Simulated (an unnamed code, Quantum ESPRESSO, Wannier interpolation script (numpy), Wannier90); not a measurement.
# Berry curvature and Hall response of 1T MoClI monolayer, part 4 of 4

Aim: the intrinsic anomalous Hall and Nernst conductivities of 1T MoClI monolayer, and how far they are converged.

Quantum ESPRESSO and Wannier90; PBE with U = 1 eV on Mo, plane waves, spinors with spin–orbit coupling; Wannier interpolation.

So far. Step 11 (Berry-phase sums): On the meshes from coarse to fine the spin Hall component z:xy at 300 K reads -0.170, -0.166 and -0.166 (hbar/e) e²/h. The last step changes it by under 1 %, so at the Fermi energy the sum has settled for this model.

**12. Spin Hall conductivity by postw90**

Level of this step: PBE+U plane-wave DFT on spinors with spin-orbit coupling, PseudoDojo norm-conserving fully relativistic potentials; Wannier interpolation, rigid bands, intrinsic parts; majority spin along the axis (Wannier90).

postw90 gives one component by its own formula, as a check of size and sign.

Contents of w.win:

```
(the same file with)
berry = true
berry_task = shc
shc_method = qiao
berry_kmesh = 48 48 1
shc_alpha = 1
shc_beta = 2
shc_gamma = 3
kubo_adpt_smr = false
kubo_smr_fixed_en_width = 0.1
fermi_energy_min = 0.2393
fermi_energy_max = 2.2393
fermi_energy_step = 0.1
```

On the command line:

```
OMP_NUM_THREADS=1 mpirun -n 4 postw90.x w > shc.out
```

Output:

```text
[excerpt: banners, tables of k-points and intermediate centres left out]
                                    SYSTEM
                                    ------
                              Lattice Vectors (Ang)
                    a_1     3.816724   0.000000   0.000000
                    a_2    -1.908362   3.305380  -0.000000
                    a_3     0.000000  -0.000000  16.130000
                   Unit Cell Volume:     203.49162  (Ang^3)
                        Reciprocal-Space Vectors (Ang^-1)
                    b_1     1.646225   0.950448   0.000000
                    b_2    -0.000000   1.900896   0.000000
                    b_3    -0.000000   0.000000   0.389534
 *----------------------------------------------------------------------------*
 |   Site       Fractional Coordinate          Cartesian Coordinate (Ang)     |
 +----------------------------------------------------------------------------+
 | mo   1   0.00000   0.00000   0.50690   |    0.00000  -0.00000   8.17633    |
 | cl   1   0.33333   0.66667   0.59065   |   -0.00000   2.20359   9.52711    |
 | i    1   0.66667   0.33333   0.40245   |    1.90836   1.10179   6.49156    |
 *----------------------------------------------------------------------------*
 *-------------------------------- POSTW90 -----------------------------------*
 |  Number of Wannier Functions               :                28             |
 |  Number of electrons per state             :                 1             |
 |  Scissor shift applied to conduction bands :             0.000             |
 |  Number of valence bands                   :       not defined             |
 |  Fermi energy     :      21 steps from    0.239 to    2.239 eV             |
 |  Output verbosity (1=low, 5=high)          :                 1             |
[... cut ...]
 | Completeness relation is fully satisfied [Eq. (B1), PRB 56, 12847 (1997)]  |
 +----------------------------------------------------------------------------+
 |                  b_k Vectors (Ang^-1) and Weights (Ang^2)                  |
 |                  ----------------------------------------                  |
 |            No.         b_k(x)      b_k(y)      b_k(z)        w_b           |
 |            ---        --------------------------------     --------        |
 +----------------------------------------------------------------------------+
 |                           b_k Directions (Ang^-1)                          |
 |                           -----------------------                          |
 |            No.           x           y           z                         |
 |            ---        --------------------------------                     |
 +----------------------------------------------------------------------------+
 Reading restart information from file w.chk :
 written on   at 22:35:19 ... done
 Reading overlaps from w.mmn in get_AA_R
 Computed and read Wannier centres different. This can happen for guiding_centres=T
 Reading spin matrices from w.spn in get_SS_R : Created
 Reading spin matrices from w.spn in get_SHC_R : Created
 Reading overlaps from w.mmn in get_SHC_R
 Properties calculated in module  b e r r y
   * Spin Hall Conductivity
     Qiao's SHC (Phys.Rev.B 98.214402)
     Fermi energy scan
 Calculation started
   k-points       wall      diff
 Interpolation grid: 48 48 1
 Using fixed smearing
       fixed smearing width    0.100 eV
 Output data files related to Spin Hall conductivity:
   * w-shc-fermiscan.dat
 All done: postw90 exiting
```

T = 0 K, mesh [48, 48, 1]. The spin Hall conductivity, z:xy by shift of the Fermi energy, zero at the Fermi energy typed for the model:

```
shift of the Fermi energy (eV)  spin Hall conductivity, z:xy ((hbar/e) e²/h)
                        -1.000                                         0.002
                        -0.900                                         0.002
                        -0.800                                             0
                        -0.700                                        -0.004
                        -0.600                                        -0.007
                        -0.500                                        -0.009
                        -0.400                                        -0.038
                        -0.300                                        -0.088
                        -0.200                                        -0.047
                        -0.100                                        -0.108
                         0.000                                        -0.114
                         0.100                                        -0.119
                         0.200                                        -0.151
                         0.300                                        -0.207
                         0.400                                        -0.269
                         0.500                                        -0.299
                         0.600                                        -0.354
                         0.700                                        -0.373
                         0.800                                        -0.373
                         0.900                                        -0.117
                         1.000                                         0.173
```

The scan is centred on the Fermi energy typed for the model. At zero temperature and on this coarse mesh it is a rough check: at zero shift it gives -0.114 against -0.166 from the script's dense sum.

**13. A check by hand**

The log gives -77.3 S/cm for a cell 16.13 Å high. A sheet's conductance is that value times the height: -77.3 S/cm × 16.13×10⁻⁸ cm = -1.246×10⁻⁵ S. One quantum is e²/h = 3.874×10⁻⁵ S, so the sheet carries -0.322 e²/h, whatever the vacuum.

**14. Summary of results**

| Quantity | Value |
| --- | --- |
| state | ferromagnetic |
| anomalous Hall conductivity at 300 K, σ_xy | -0.322 e²/h |
| anomalous Nernst conductivity at 300 K, α_xy | -0.339 nA/K |
| spin Hall conductivity z:xy (spin:current,field) at 300 K | -0.166 (hbar/e) e²/h |
| Wannier functions | 28, miss along the path 20 meV r.m.s. near the Fermi energy |

In words: At 300 K the intrinsic Hall conductivity of the sheet is -0.322 e²/h. The spin Hall conductivity z:xy is -0.166 (hbar/e) e²/h. Within ±1.0 eV this spin Hall component is largest in size, about -0.65, with the Fermi energy shifted by 0.75 eV, and it changes sign in that range; away from zero shift the mesh wasn't checked. A shift of the Fermi energy by ±0.1 eV moves the largest component between -0.418 and -0.269 e²/h. The curvature on the map reaches about 82 Å². In the results only the spin Hall component with the spin along the moments is given; where spin–orbit splittings are small, it also hangs on the damping of close pairs (0.02 eV here). Only the intrinsic part is computed; wherever there are carriers, scattering adds side-jump and skew parts of either sign. The typed magnetic state was kept; it was not shown to be the lowest, and a real sample may order otherwise.

[Logs and program files are shortened in this print: banners, set-up blocks, solver, clock and traceback lines can be left out without a mark of their own.]

[Logs are printed without paths, hosts, clocks, repeated set-up lines and the standing remarks that a program may print on its own settings, such as how far it seeks lower states.]

[Hosts, paths, dates, database ids (printed as entryN), source tags and the programs' standing remarks are cut or masked in the printed files.]

[Where a cell is said to come from a database of computed structures, the database is the Materials Project.]

[Lattice constants of own cells that a recipe calls measured were typed without a cited source.]

[This study's Quantum ESPRESSO runs used version 7.5.]
